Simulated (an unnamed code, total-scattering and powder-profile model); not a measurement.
## The PDF of NiBiAs

Space group P-6m2 (no. 187), a = 4.0110 Å, c = 4.1666 Å.

```
site  atom    x    y    z
  1f    Bi  2/3  1/3  1/2
  1a    As    0    0    0
  1c    Ni  1/3  2/3    0
```

A made-up structure: cell and coordinates come from a PBEsol relaxation of a made-up starting structure.

G(r) = 4πr[ρ(r) − ρ₀] is calculated in real space: each pair gives a Gaussian of variance (Ui + Uj)(1 − δ₂/r² + Qbroad²r²) and weight bi bj/⟨b⟩², damped by exp(−(Qdamp r)²/2) and cut at Qmax. Settings: X-ray weights (bi = Z), Uiso Bi 0.0046, As 0.0052, Ni 0.0062 Å², Qmax 24 Å⁻¹, Qdamp 0.06 Å⁻¹, Qbroad 0.02 Å⁻¹, δ₂ 0 Å², r up to 10.0 Å.

Predict G(r) up to 10 Å.

| maximum (Å) | G (Å⁻²) | heaviest pairs near it |
| --- | --- | --- |
| 2.30 | -0.2 | As–Ni 2.316 Å, 3 per As on average |
| 3.12 | 8.8 | Bi–As 3.115 Å, 6 per Bi on average; Bi–Ni 3.115 Å, 6 per Bi on average |
| 4.03 | 5.7 | Bi–Bi 4.011 Å, 6 per Bi on average; As–As 4.011 Å, 6 per As on average |

Weights bi bj/⟨b⟩² an atom pair: Bi–Bi 2.99, Bi–As 1.19, Bi–Ni 1.01, As–As 0.47, As–Ni 0.40, Ni–Ni 0.34.

Maxima of clear prominence from the shortest distance on, r in Å (G in Å⁻²): 2.30 (-0.2), 3.12 (8.8), 4.03 (5.7), 5.08 (3.3), 5.79 (6.3), 6.49 (6.7), 7.41 (-2.9), 8.08 (4.7), 8.68 (6.6), 9.21 (2.4).

```text
 0.90  -0.57   1.05  -0.69   1.20  -0.78   1.35  -0.86
 1.50  -0.99   1.65  -1.04   1.80  -1.19   1.95  -1.23
 2.10  -1.21   2.25  -0.37   2.40  -0.60   2.55  -1.54
 2.70  -1.68   2.85  -1.55   3.00   3.96   3.15   8.22
 3.30  -0.15   3.45  -1.99   3.60  -2.40   3.75  -2.14
 3.90   1.62   4.05   5.50   4.20   0.77   4.35  -2.28
 4.50  -2.41   4.65  -1.68   4.80  -1.50   4.95   0.18
 5.10   3.13   5.25  -1.71   5.40  -3.19   5.55  -2.90
 5.70   3.54   5.85   4.60   6.00  -2.47   6.15  -1.91
 6.30  -0.41   6.45   6.17   6.60   4.62   6.75  -0.02
 6.90  -0.15   7.05  -1.77   7.20  -3.92   7.35  -3.06
 7.50  -3.32   7.65  -2.47   7.80  -0.45   7.95   1.23
 8.10   4.57   8.25  -1.18   8.40  -2.14   8.55   2.47
 8.70   6.40   8.85   0.69   9.00   0.87   9.15   2.18
 9.30   1.65   9.45  -0.63   9.60  -2.98   9.75  -5.11
 9.90  -5.29
```
(pairs of r in Å and G in Å⁻²)

Partial contributions at the maxima (each with its share of the baseline):

| r (Å) | Bi-Bi | Bi-As | Bi-Ni | As-As | As-Ni | Ni-Ni |
| --- | --- | --- | --- | --- | --- | --- |
| 2.30 | -0.5 | -0.4 | -0.3 | -0.1 | 1.1 | -0.1 |
| 3.10 | -0.7 | 5.3 | 4.3 | -0.1 | -0.2 | -0.1 |
| 4.05 | 5.6 | -0.7 | -0.6 | 0.8 | -0.2 | 0.6 |
| 5.10 | -1.0 | 2.6 | 2.1 | -0.2 | -0.3 | -0.1 |
| 5.80 | 6.6 | -0.9 | -0.8 | 1.0 | -0.3 | 0.6 |
| 6.50 | -1.4 | 4.8 | 3.9 | -0.2 | -0.3 | -0.2 |
| 7.40 | -1.4 | -1.1 | -1.0 | -0.2 | 1.0 | -0.2 |
| 8.10 | 5.7 | -1.2 | -1.0 | 0.9 | -0.4 | 0.6 |
| 8.70 | -1.5 | 4.5 | 3.7 | -0.2 | 0.1 | -0.2 |
| 9.20 | 3.6 | -1.3 | -1.1 | 0.6 | 0.3 | 0.4 |

The run (unnamed code, cell relaxation, PBEsol, spin-polarised, NiBiAs, 3 atoms, k-mesh 8×8×7, cutoff 420 eV) took 34 s on 4 threads of Arm Neoverse V1, shared host.

[Logs are printed without paths, hosts, clocks, repeated set-up lines and the standing remarks that a program may print on its own settings, such as how far it seeks lower states.]

[A formula made up here can match a known compound.]
